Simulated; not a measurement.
Records of electronic-structure calculations.

### H-SiSi-F chair bilayer (AB) in a perpendicular field

The cell holds 8 atoms: 2 F, 4 Si and 2 H. Cell: a = 3.868 Å, b = 3.868 Å, c = 26.976 Å, α = 90.0°, β = 90.0°, γ = 120.0°. Regions: layer 1: H-SiSi-F chair, 4 atoms (1 F, 2 Si and 1 H); layer 2: H-SiSi-F chair, 4 atoms (1 F, 2 Si and 1 H). Vacuum lies along c.

| Quantity | Value |
| --- | --- |
| method | plane-wave DFT, LDA, built-in PAW (and 1 further level or step) |
| program | unnamed code |
| settings of one run | cutoff 420 eV, 18×18×1 k-mesh, smearing width 0.02585 eV, 2 layers, stack H-SiSi-F chair bilayer (AB) |
| cost | 8 runs, 12 min in all on 2 threads of Arm Neoverse V2, shared host (the runs of this entry) |
| notes | The program’s warnings: xc potential rough in thin density. |
| gap without field | none |
| work function, upper face | 3.28 eV |
| step between the vacuum levels | -3.57 eV |
| equivalent conductor thickness, atoms held | 7.86 Å |

The induced dipole equals that of a perfect conductor 7.86 Å thick, while the outer atoms lie 8.98 Å apart. The two faces differ: the vacuum level above lies 3.57 eV lower than the one below.

[Hosts, paths, dates, database ids (printed as entryN), source tags and the programs' standing remarks are cut or masked in the printed files.]

[Maps of the electrostatic potential energy from the program leave out the sawtooth potential of an applied field or a dipole correction, so their vacuum need not be flat; planar profiles and work functions include it.]
